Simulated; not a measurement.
**TlSbS3 (model cell, started as cubic perovskite with Sb in the octahedra): following an unstable mode**

Aim: this structure of TlSbS3 (model cell, started as cubic perovskite with Sb in the octahedra) is to be tested for unstable modes, and one is followed downhill.

Method: DFT LDA, scalar-relativistic, plane waves, PAW; PAW set soft_1.

The structure was built from a prototype and need not be the compound's stable phase.

**1. Starting point**

Symmetry: Pm-3m, No. 221, cubic system. Conventional cell: a = 4.956 Å, b = 4.956 Å, c = 4.956 Å, α = 90.00°, β = 90.00°, γ = 90.00°. Nearest to Tl lie 12 S at 3.50 Å. Nearest to Sb lie 6 S at 2.48 Å. S has 2 Sb at 2.48 Å nearest. Farther neighbours and most contacts between anions are not listed.

Structure file:

```cif
data_structure
_symmetry_space_group_name_H-M 'P 1'
_symmetry_Int_Tables_number 1
_cell_length_a 4.9560
_cell_length_b 4.9560
_cell_length_c 4.9560
_cell_angle_alpha 90.000
_cell_angle_beta 90.000
_cell_angle_gamma 90.000
_cell_volume 121.73
loop_
_atom_site_label
_atom_site_type_symbol
_atom_site_fract_x
_atom_site_fract_y
_atom_site_fract_z
_atom_site_occupancy
Tl1 Tl 0.00000 0.00000 0.00000 1
Sb2 Sb 0.50000 0.50000 0.50000 1
S3 S 0.50000 0.50000 0.00000 1
S4 S 0.50000 0.00000 0.50000 1
S5 S 0.00000 0.50000 0.50000 1
```

**2. Response at finite wavevector**

The cell comes from relaxations at this level that are not shown. Stability and thermal properties need the whole zone. Linear response on a 2×2×2 q mesh gives force constants as far as a supercell of that size would.

File input.yaml:

```yaml
crystal:
  lattice:
    - [4.9559718062, 0.0, 0.0]
    - [0.0, 4.9559718062, 0.0]
    - [0.0, 0.0, 4.9559718062]
  atoms:
    - { symbol: Tl, position: [0.0, 0.0, 0.0] }
    - { symbol: Sb, position: [0.5, 0.5, 0.5] }
    - { symbol: S, position: [0.5, 0.5, 0.0] }
    - { symbol: S, position: [0.5, 0.0, 0.5] }
    - { symbol: S, position: [0.0, 0.5, 0.5] }
kpoints:
  mp_grid: { grid: [8, 8, 8] }
hamiltonian:
  xc: lda
  pseudopotentials: { kind: paw, paw: { folder: soft_1 }, xc_functional: pbe }
scf:
  occupations: { method: methfessel_paxton, width: 0.2 }
output:
  eigenvalues: true
phonons:
  method: dfpt
  qmesh: [2, 2, 2]
  temperatures: { t_max: 1000, t_step: 50 }
  qpath:
    path:
      - [[0.0, 0.0, 0.0], [0.0, 0.5, 0.0], [0.5, 0.5, 0.0], [0.0, 0.0, 0.0], [0.5, 0.5, 0.5], [0.0, 0.5, 0.0]]
      - [[0.5, 0.5, 0.5], [0.5, 0.5, 0.0]]
    npoints: 10
```

The run is started by

```console
$ dft run input.yaml --threads 4 --pin off --max-ram 16384MiB --backend cpu --events-out ev --progress --plain --runs-dir out
```

Numbers of over 12 decimals in the logs are rounded to 6 here.

Log:

```text
Engine: dft, aarch64-unknown-linux-gnu
Pseudopotentials: kind: paw
Pseudopotential: Tl, paw, valence charge 13, recommended cutoff 420 eV (normal), soft_1/Tl.paw
Pseudopotential: Sb, paw, valence charge 15, recommended cutoff 420 eV (normal), soft_1/Sb.paw
Pseudopotential: S, paw, valence charge 6, recommended cutoff 420 eV (normal), soft_1/S.paw
Functional definition: SPW92
  exchange = slater_x
  correlation = pw_c
Crystal: 5 atoms, lattice volume = 121.727 Å³
Basis set: ecut = 420 eV, 2373 PW (Γ), exchange–correlation on 72×72×72 points (8 copies of the dense FFT grid, shifted against one another)
Bands: 28, of which v1, the nominal top of the filled ones, is band 23 counted from 1 (22 counted from 0)
Symmetry: 48 space group operations
k-points: 35 of 512
Non-local potential: Tl, projectors of the file, l = 0: 2, l = 1: 2, l = 2: 2, l = 3: 1
Non-local potential: Sb, projectors of the file, l = 0: 2, l = 1: 2, l = 2: 2, l = 3: 1
Non-local potential: S, projectors of the file, l = 0: 2, l = 1: 2, l = 2: 1
PAW form: soft (Blöchl's): semilocal exchange-correlation on the pseudo side does not see the compensation charge
PAW frozen core: Tl, regenerated for the run's functional, and the local potential with it (the file was generated under x = pbe(κ = 0.804, μ = 0.219515), c = pbe(β = 0.066725))
PAW frozen core: Sb, regenerated for the run's functional, and the local potential with it (the file was generated under x = pbe(κ = 0.804, μ = 0.219515), c = pbe(β = 0.066725))
PAW frozen core: S, regenerated for the run's functional, and the local potential with it (the file was generated under x = pbe(κ = 0.804, μ = 0.219515), c = pbe(β = 0.066725))
PAW one-centre angular grid: Tl, 590 points (default); XC on 64 Gauss nodes
PAW one-centre angular grid: Sb, 590 points (default); XC on 64 Gauss nodes
PAW one-centre angular grid: S, 110 points (default); XC on 64 Gauss nodes
Initial density: superposition of atomic densities (chi_scale 0.1, normalization cell, long waves kept (reshape's long-wave potential 0.03 eV rms))
Initial wavefunctions: pseudopotential atomic-orbital guess
Functional: x = slater, c = lda
SCF iter   1: F=—  HF=-20092.978312 eV  |F-HF|=—  |Δ(HF+E_count)|=         —  Δρ=2.88e-2  dr2=2.43e0  ethr=3.10e-3  ⟨swp⟩=7.7  Hψ=4924  notcnv=0
preconditioner: auto → Kerker (q_TF=auto, 2.320 Å⁻¹)  [metal: Δε(μ)=0.037 eV  Ē_g=10.342 eV  σ=0.200 eV  W_gap=0.15  n_scr=26 (ndim 8)  ℏωp=20.2 eV  f_vac=0.000  D(μ)=3.65/eV (n_scr^D=26)]
SCF iter   2: F=—  HF=-20092.430886 eV  |F-HF|=—  |Δ(HF+E_count)|=   5.47e-1  S|Δr|=    0.00e0  Δρ=1.61e-2  dr2=9.35e-1  ethr=3.10e-3  ⟨swp⟩=2.8  Hψ=1625  notcnv=0  defer=10
SCF iter   3: F=—  HF=-20092.130551 eV  |F-HF|=—  |Δ(HF+E_count)|=   3.00e-1  S|Δr|=    0.00e0  Δρ=3.92e-3  dr2=7.89e-2  ethr=2.03e-3  ⟨swp⟩=2.8  Hψ=1777  notcnv=0  defer=10
SCF iter   4: F=—  HF=-20092.100450 eV  |F-HF|=—  |Δ(HF+E_count)|=   3.01e-2  S|Δr|=    0.00e0  Δρ=1.44e-3  dr2=7.16e-3  ethr=1.71e-4  ⟨swp⟩=2.6  Hψ=1712  notcnv=0  defer=7
SCF iter   5: F=—  HF=-20092.098145 eV  |F-HF|=—  |Δ(HF+E_count)|=   2.30e-3  S|Δr|=    0.00e0  Δρ=5.19e-4  dr2=4.88e-4  ethr=1.56e-5  ⟨swp⟩=2.9  Hψ=1925  notcnv=0  defer=5
SCF iter   6: F=—  HF=-20092.097986 eV  |F-HF|=—  |Δ(HF+E_count)|=   1.59e-4  S|Δr|=    0.00e0  Δρ=1.28e-4  dr2=2.71e-5  ethr=1.06e-6  ⟨swp⟩=2.0  Hψ=1675  notcnv=0  defer=5
SCF iter   7: F=—  HF=-20092.097995 eV  |F-HF|=—  |Δ(HF+E_count)|=   9.11e-6  S|Δr|=    0.00e0  Δρ=2.34e-5  dr2=5.91e-7  ethr=5.90e-8  ⟨swp⟩=2.4  Hψ=1581  notcnv=0  defer=5
SCF iter   8: F=—  HF=-20092.097987 eV  |F-HF|=—  |Δ(HF+E_count)|=   8.53e-6  S|Δr|=    0.00e0  Δρ=5.95e-6  dr2=5.04e-8  ethr=1.28e-9  ⟨swp⟩=2.3  Hψ=1658  notcnv=0  defer=5
SCF iter   9: F=—  HF=-20092.097987 eV  |F-HF|=—  |Δ(HF+E_count)|=   1.77e-8  S|Δr|=    0.00e0  Δρ=1.54e-6  dr2=5.08e-9  ethr=1.10e-10  ⟨swp⟩=2.4  Hψ=1817  notcnv=0  defer=5
SCF iter  10: F=—  HF=-20092.097987 eV  |F-HF|=—  |Δ(HF+E_count)|=   1.11e-9  S|Δr|=    0.00e0  Δρ=4.84e-7  dr2=4.49e-10  ethr=1.10e-11  ⟨swp⟩=2.3  Hψ=1382  notcnv=0  defer=5
SCF iter  11: F=-20092.097987 eV  HF=-20092.097987 eV  |F-HF|=0.00e0  |Δ(HF+E_count)|=  6.55e-11  S|Δr|=    0.00e0  Δρ=7.72e-8  dr2=7.64e-12  ethr=1.00e-12  ⟨swp⟩=7.3  Hψ=6339  notcnv=0
SCF 1 converged in 11 iterations: F = -20092.097987 eV  dr2 = 7.64e-12
  greatest PAW one-centre occupation: 0.997 electrons in one spin orbital (limit 2), on the Sb atom at site 1 (counted from 0), in its partial waves of l = 2
Initial density: read from a saved state, or passed on in memory by an earlier SCF of this step, an earlier step, the calling program or the single point that the run made first
iter 1 solved again at ethr=2.88e-7 eV; its pass at ethr=3.10e-3 eV (dr2=1.32e-4 eV) is discarded
SCF iter   1: F=—  HF=-20092.097986 eV  |F-HF|=—  |Δ(HF+E_count)|=         —  Δρ=7.91e-7  dr2=7.06e-10  ethr=2.88e-7  ⟨swp⟩=3.8  Hψ=8345  notcnv=0
eigensolver tolerance schedule: the retry pair's looser diagonalisation over-reported the residual by 187358.48 of it (diagonalisation noise at an unbounded share of the residual, at the tolerance the schedule requests for it); recorded, not acted on — ethr = c·dr2/N_el stays at c = 1.0e-1
preconditioner: auto → Kerker (q_TF=auto, 2.320 Å⁻¹)  [metal: Δε(μ)=0.007 eV  Ē_g=9.898 eV  σ=0.200 eV  W_gap=0.03  n_scr=26 (ndim 8)  ℏωp=20.2 eV  f_vac=0.001  D(μ)=3.96/eV (n_scr^D=26)]
SCF iter   2: F=—  HF=-20092.097987 eV  |F-HF|=—  |Δ(HF+E_count)|=   1.22e-6  S|Δr|=    0.00e0  Δρ=4.14e-7  dr2=2.00e-10  ethr=1.54e-12  ⟨swp⟩=4.8  Hψ=3311  notcnv=0
SCF iter   3: F=—  HF=-20092.097987 eV  |F-HF|=—  |Δ(HF+E_count)|=  4.73e-11  S|Δr|=    0.00e0  Δρ=2.73e-7  dr2=8.10e-11  ethr=1.00e-12  ⟨swp⟩=1.0  Hψ=980  notcnv=0
SCF iter   4: F=—  HF=-20092.097987 eV  |F-HF|=—  |Δ(HF+E_count)|=  2.55e-11  S|Δr|=    0.00e0  Δρ=1.17e-7  dr2=1.41e-11  ethr=1.00e-12  ⟨swp⟩=1.0  Hψ=980  notcnv=0
SCF iter   5: F=-20092.097987 eV  HF=-20092.097987 eV  |F-HF|=0.00e0  |Δ(HF+E_count)|=  3.64e-12  S|Δr|=    0.00e0  Δρ=2.68e-8  dr2=7.46e-13  ethr=1.00e-12  ⟨swp⟩=4.7  Hψ=2993  notcnv=0
SCF 2 converged in 5 iterations: F = -20092.097987 eV  dr2 = 7.46e-13
phonons: the bands overlap, so this run is a metal and interpolates without the dipole-dipole term. If the crystal is really an insulator or semiconductor, its LO-TO splitting is missing
NSCF: frozen V_eff on 35 k-points
NSCF: frozen V_eff on 125 k-points
DFPT response loops at q = (0, 0, 0) (fractional): preconditioner auto → Kerker (q_TF=auto, 2.320 Å⁻¹) (partly filled bands, converged f_vac=0.001); β = 1.00, the filter's whole step (`scf.mixing.beta` (0.50) is not read by the response loops under this deck's `scf.mixing.preconditioner`; to damp them name `kerker` or `kerker_dos`, under which they read `scf.mixing.beta`, and type it under 1.00, their step now; both keys bind the ground state too); Broyden in place of MSR1
NSCF: frozen V_eff on 250 k-points
DFPT response loops at q = (0, 0, -0.5) (fractional): mixed as the last ones told, above
NSCF: frozen V_eff on 250 k-points
DFPT response loops at q = (0, -0.5, -0.5) (fractional): mixed as the last ones told, above
NSCF: frozen V_eff on 250 k-points
DFPT response loops at q = (-0.5, -0.5, -0.5) (fractional): mixed as the last ones told, above
SCF converged after 11 iterations
Stability not checked: this state was not tested for a lower state beside it, because cold or Methfessel-Paxton smearing, or corrected tetrahedra, fill the levels in a way that the test cannot read (fill_not_monotonic; see scf.lower_state_search)
Free energy (F): -20092.097987 eV
Harris-Foulkes:  -20092.097987 eV  (|F-HF|=0.00e0)
Internal energy: -20092.093256 eV  (E = F + TS)
E sigma→0 (E₀):  -20092.096804 eV
Entropy (-TS):   -0.004731 eV (-0.946 meV/atom)
Fermi energy:    6.687343 eV
--- Per-component energies (eV) ---
  E_band       = -226.568949
  E_kinetic    = 746.985960
  E_local      = -3147.226334  (includes V_loc(G=0)·N_el)
  E_nonlocal   = 822.224643
  E_hartree    = 1223.362398
  E_xc         = -546.733527
  E_vxc        = -462.777669  (∫ρ·V_xc dr)
  E_paw        = -16013.929507  (= ΣΔE_a)
  E_vpaw       = -632.500498  (= ΣTr[D̂ρ^β])
  E_aug_tail   = 0.000087  (compensation charges beyond the density's cutoff)
  E_ewald      = -3177.653938
  E_core_change = 0.876963  (= ΣΔE_core)
  E_smearing   = -0.004731  (= −TS)
  E_closure    = -0.000000  (closes the sum)
  Σ components = -20092.097987   (vs F -20092.097987, Δ=0.00e0)
--- Band table (eV; the first three rows and the last of 35) ---
  k-point 0: bands = [... 19 lower, 5.5270, 5.5270, 5.7507, 5.7507, 5.7507, 12.0726, 12.0726, 12.0726, ... 1 higher]
  k-point 1: bands = [... 19 lower, 5.4581, 5.7021, 5.7231, 5.7231, 5.8236, 11.6316, 11.8935, 11.8935, ... 1 higher]
  k-point 2: bands = [... 19 lower, 5.2071, 5.5905, 5.7564, 5.7564, 6.4594, 10.5057, 11.6096, 11.6096, ... 1 higher]
  k-point 34: bands = [... 19 lower, 5.0853, 6.9721, 6.9721, 6.9721, 7.9831, 7.9831, 7.9831, 10.6616, ... 1 higher]
--- Phonons (Γ-DFPT): 4 representative perturbations + reference (Σ response iterations 12) ---
  ASR residual: 2.884e-5 → 0.000e0 eV/Å²; symmetrization residual: 1.973e-5 eV/Å²
  ASR residual per site (eV/Å²): 2.31e-5 2.82e-5 2.88e-5 2.88e-5 2.88e-5
  Γ frequencies (cm⁻¹): -122.62 -122.62 -122.62 -98.71 -98.71 -98.71 -21.07 -21.07 -21.07 0.00 0.00 0.00 252.25 252.25 252.25
--- Phonons (arbitrary-q DFPT): 4 irreducible q on the 2×2×2 mesh ---
  q = [0.0000, 0.0000, 0.0000] (star 1, of the zone-centre solve; hermiticity 6.30e-6, symmetrization 8.67e-12): -122.62 -122.62 -122.62 -98.71 -98.71 -98.71 -21.07 -21.07 -21.07 -0.00 0.00 0.00 252.25 252.25 252.25
  q = [0.0000, 0.0000, -0.5000] (star 3, 9 solved perturbations in 975 linear systems a pass and spin channel, the states on 125 of 512 k-point pairs; hermiticity 1.40e-6, symmetrization 1.01e-11): -126.49 -123.49 -115.21 -115.21 -103.51 -103.51 -16.23 -16.23 9.04 36.37 36.37 162.24 272.69 272.69 285.40
  q = [0.0000, -0.5000, -0.5000] (star 3, 9 solved perturbations in 975 linear systems a pass and spin channel, the states on 125 of 512 k-point pairs; hermiticity 2.06e-6, symmetrization 3.17e-13): -143.15 -143.15 -111.63 -99.20 -99.20 -94.09 -16.57 9.18 9.18 42.80 168.19 168.19 273.24 290.53 313.67
  q = [-0.5000, -0.5000, -0.5000] (star 1, 4 solved perturbations in 350 linear systems a pass and spin channel, the states on 125 of 512 k-point pairs; hermiticity 1.60e-7, symmetrization 9.67e-12): -141.05 -141.05 -141.05 -102.35 -102.35 -102.35 -7.47 -7.47 -7.47 174.06 174.06 174.06 269.38 269.38 352.38
  sum rule: each row above includes the acoustic sum rule's correction from the zone centre's row sums; it moved no ω² by more than (0.49 cm⁻¹)²
  mesh force constants: q→R imaginary residual 3.67e-18; ASR residual 2.884e-5 → 0.000e0 eV/Å²; symmetrization residual 1.599e-14 eV/Å²
  interpolated dispersion: 62 rows × 15 modes
  density of states and harmonic sums: on the 14×14×14 q-mesh, interpolated from the force constants of a 2×2×2 supercell (no non-analytic term)
  largest difference from the sums on the solved wave vectors: F 5.02e-2 eV, S 7.34e-5 and C_V 2.32e-5 eV/K
  zero-point energy: 0.073641 eV/cell   skipped modes (ω ≤ 0): 967, of them read as no rigid motion or as one in doubt: 964 (7.979e0 modes/cell left out, lowest -143.15 cm⁻¹)   left out of the sums: 5.32e-1 of the cell's modes: C_V's classical limit lies that fraction below 3 k_B per atom; for a crystal, a wire or a layer, F and S can be off by more, and a phonons.interpolated_qmesh denser along its periods is the remedy for the sampling
```

Elapsed: 4.2 min, on 4 threads of Arm Neoverse V1, shared host; peak memory 1.3 GiB.

This step gave:

```
volume per atom                                         : 24.35 Å³
gap on the k-mesh                                       : 0 eV
sum-rule residual before enforcement                    : 2.88e-5 eV/Å²
lowest frequency on the path                            : -143.2 cm⁻¹
point group                                             : m-3m
highest frequency on the path or at a solved wavevector : 352.4 cm⁻¹
highest optical mode at the zone centre (no LO-TO term) : 252.2 cm⁻¹
lowest optical zone-centre mode                         : -122.6 cm⁻¹
lowest mode on the q mesh (acoustic modes at Γ apart)   : -143.2 cm⁻¹
```

Frequencies (cm⁻¹) solved at each irreducible wavevector; negative means imaginary. Frequencies by wavevector, by row:

| q in reciprocal lattice units | star | mode 1 | mode 2 | mode 3 | mode 4 | mode 13 | mode 14 | mode 15 |
| --- | --- | --- | --- | --- | --- | --- | --- | --- |
| 0 0 0 | 1 | -122.6 | -122.6 | -122.6 | -98.7 | 252.2 | 252.2 | 252.2 |
| 0 0 -0.5 | 3 | -126.5 | -123.5 | -115.2 | -115.2 | 272.7 | 272.7 | 285.4 |
| 0 -0.5 -0.5 | 3 | -143.2 | -143.2 | -111.6 | -99.2 | 273.2 | 290.5 | 313.7 |
| -0.5 -0.5 -0.5 | 1 | -141.1 | -141.1 | -141.1 | -102.3 | 269.4 | 269.4 | 352.4 |

Interpolated from a 2×2×2 q mesh. Phonon branches along the path, in cm⁻¹:

| point | branch 1 | branch 2 | branch 3 | branch 4 | branch 12 | branch 13 | branch 14 | branch 15 |
| --- | --- | --- | --- | --- | --- | --- | --- | --- |
| Γ | -123 | -123 | -123 | -99 | 0 | 252 | 252 | 252 |
| halfway | -122 | -119 | -119 | -114 | 114 | 262 | 262 | 269 |
| X | -126 | -124 | -115 | -115 | 162 | 273 | 273 | 285 |
| halfway | -134 | -124 | -118 | -108 | 165 | 272 | 282 | 301 |
| M | -143 | -143 | -112 | -99 | 168 | 273 | 290 | 314 |
| halfway | -124 | -122 | -116 | -113 | 119 | 267 | 272 | 286 |
| Γ | -123 | -123 | -123 | -99 | 0 | 252 | 252 | 252 |
| halfway | -121 | -119 | -119 | -113 | 123 | 271 | 271 | 307 |
| R | -141 | -141 | -141 | -102 | 174 | 269 | 269 | 352 |
| halfway | -128 | -126 | -126 | -110 | 168 | 273 | 276 | 322 |
| X | -126 | -124 | -115 | -115 | 162 | 273 | 273 | 285 |
| jump to R | -141 | -141 | -141 | -102 | 174 | 269 | 269 | 352 |
| halfway | -139 | -139 | -120 | -107 | 171 | 271 | 277 | 337 |
| M | -143 | -143 | -112 | -99 | 168 | 273 | 290 | 314 |

Symmetry leaves 4 wavevectors to solve. The lowest mode among them, the acoustic zeros apart, lies at q = (0, -0.5, -0.5) and is imaginary, 143.2i cm⁻¹, so the energy falls along it.

**3. The mode frozen in, largest atomic shift 0 Å**

The mode followed lies at q = (-0.5, -0.5, -0.5) with frequency 141.1i cm⁻¹ and is 3-fold degenerate, one of the unstable modes though not the softest. At small amplitude the distorted cell has space group no. 74 by a symmetry search on the positions. The undistorted cell that holds it gives the zero of energy on the same k mesh.

System of this step: TlSbS3 (model cell, started as cubic perovskite with Sb in the octahedra). Symmetry: Pm-3m, No. 221, cubic system. Conventional cell: a = 4.956 Å, b = 4.956 Å, c = 4.956 Å, α = 90.00°, β = 90.00°, γ = 90.00°. Nearest to Tl lie 12 S at 3.50 Å. Nearest to Sb lie 6 S at 2.48 Å. Nearest to S lie 2 Sb at 2.48 Å. Farther neighbours and most contacts between anions are not listed.

input.yaml, the sections that differ from step 2:

```yaml
crystal:
  lattice:
    - [4.9559718062, 4.9559718062, 0.0]
    - [4.9559718062, 0.0, 4.9559718062]
    - [4.9559718062, 0.0, -4.9559718062]
  atoms:
    - { symbol: Tl, position: [0.0, 0.5, 0.5] }
    - { symbol: Tl, position: [0.0, 0.0, 0.0] }
    - { symbol: Sb, position: [0.5, 0.25, 0.75] }
    - { symbol: Sb, position: [0.5, 0.75, 0.25] }
    - { symbol: S, position: [0.5, 0.0, 1.0] }
    - { symbol: S, position: [0.5, 0.5, 0.5] }
    - { symbol: S, position: [0.0, 0.5, 0.0] }
    - { symbol: S, position: [0.0, 0.0, 0.5] }
    - { symbol: S, position: [0.5, 0.0, 0.5] }
    - { symbol: S, position: [0.5, 0.5, 0.0] }
output:
  forces: true
  stress: true
  eigenvalues: true
# kpoints, hamiltonian, scf: as in step 2
# phonons: removed
```

Log:

```text
[...]
Crystal: 10 atoms, lattice volume = 243.454 Å³
Basis set: ecut = 420 eV, 4693 PW (Γ)
Bands: 56, of which v1, the nominal top of the filled ones, is band 46 counted from 1 (45 counted from 0)
Symmetry: 96 space group operations
[...]
k-points: 29 of 512
[...]
k-point 0: bands = [... 42 lower, 5.7513, 5.7513, 6.9726, 6.9726, 6.9726, 7.9846, 7.9846, 7.9846, ... 6 higher]
  k-point 1: bands = [... 42 lower, 5.7093, 5.7888, 6.8228, 6.8228, 6.9132, 7.6706, 8.4600, 8.4600, ... 6 higher]
  k-point 2: bands = [... 42 lower, 5.8983, 6.0639, 6.6228, 6.6228, 6.7518, 6.9648, 9.3926, 9.3926, ... 6 higher]
  k-point 28: bands = [... 42 lower, 5.5268, 5.5268, 6.3191, 6.3191, 7.1610, 7.1610, 9.1277, 9.1277, ... 6 higher]
[key lines of the parts left out:]
SCF converged after 8 iterations
Free energy (F): -40184.208968 eV
Fermi energy:    6.673158 eV
P = ⅓ Tr σ = -0.0907 GPa (-0.907 kbar)
```

The job ended after 6.2 s (4 threads; peak memory 0.76 GiB; 24 s of CPU time).

Numbers from this step:

* pressure: -0.09068 GPa
* energy from the undistorted cell: 0 meV/atom

The run ends at a pressure of -0.09 GPa.

**4. The mode frozen in, largest atomic shift 0.45 Å**

The atoms are moved along the unstable eigenvector, the largest shift by 0.45 Å, with the cell fixed.

input.yaml, the sections that differ from step 3:

```yaml
crystal:
  lattice:
    - [4.9559718062, 4.9559718062, 0.0]
    - [4.9559718062, 0.0, 4.9559718062]
    - [4.9559718062, 0.0, -4.9559718062]
  atoms:
    - { symbol: Tl, position: [0.0042545308, 0.4957454692, 0.5] }
    - { symbol: Tl, position: [-0.0042545308, 0.0042545308, 0.0] }
    - { symbol: Sb, position: [0.5, 0.25, 0.75] }
    - { symbol: Sb, position: [0.5, 0.75, 0.25] }
    - { symbol: S, position: [0.5, 0.0321024881, 1.0321024881] }
    - { symbol: S, position: [0.5, 0.4678975119, 0.4678975119] }
    - { symbol: S, position: [0.0, 0.4678975119, -0.0321024881] }
    - { symbol: S, position: [0.0, 0.0321024881, 0.5321024881] }
    - { symbol: S, position: [0.4357950239, 0.0642049761, 0.5] }
    - { symbol: S, position: [0.5642049761, 0.4357950239, 0.0] }
# kpoints, hamiltonian, scf, output: as in step 3
```

Log:

```text
[...]
Crystal: 10 atoms, lattice volume = 243.454 Å³
Basis set: ecut = 420 eV, 4693 PW (Γ)
Bands: 56, of which v1, the nominal top of the filled ones, is band 46 counted from 1 (45 counted from 0)
Symmetry: 8 space group operations
[...]
k-points: 95 of 512
[...]
k-point 0: bands = [... 42 lower, 5.7327, 5.9160, 6.8783, 6.9591, 7.2758, 8.3257, 8.4745, 8.4844, ... 6 higher]
  k-point 1: bands = [... 42 lower, 5.9411, 5.9636, 6.7578, 6.8851, 7.1066, 7.9054, 8.8005, 8.8103, ... 6 higher]
  k-point 2: bands = [... 42 lower, 6.0171, 6.3969, 6.4883, 6.7989, 6.8799, 7.3620, 9.4898, 9.5247, ... 6 higher]
  k-point 94: bands = [... 42 lower, 5.7767, 5.9255, 5.9897, 6.9145, 7.7150, 8.2030, 9.0842, 9.1346, ... 6 higher]
[key lines of the parts left out:]
SCF converged after 9 iterations
Free energy (F): -40184.537796 eV
Fermi energy:    6.849404 eV
P = ⅓ Tr σ = 0.8454 GPa (8.454 kbar)
```

Elapsed: 22 s, on 4 threads; peak memory 1.2 GiB; 86 s of CPU time.

This step gave:

* pressure: 0.8454 GPa
* energy from the undistorted cell: -32.67 meV/atom

The energy, extrapolated to zero smearing, is -32.67 meV/atom against the undistorted cell.

The run ends at a pressure of 0.85 GPa, with forces up to 0.14 eV/Å.

(Continued in part 2 of 3.)

[Logs are printed without paths, hosts, clocks, repeated set-up lines and the standing remarks that a program may print on its own settings, such as how far it seeks lower states.]

[Hosts, paths, dates, database ids (printed as entryN), source tags and the programs' standing remarks are cut or masked in the printed files.]
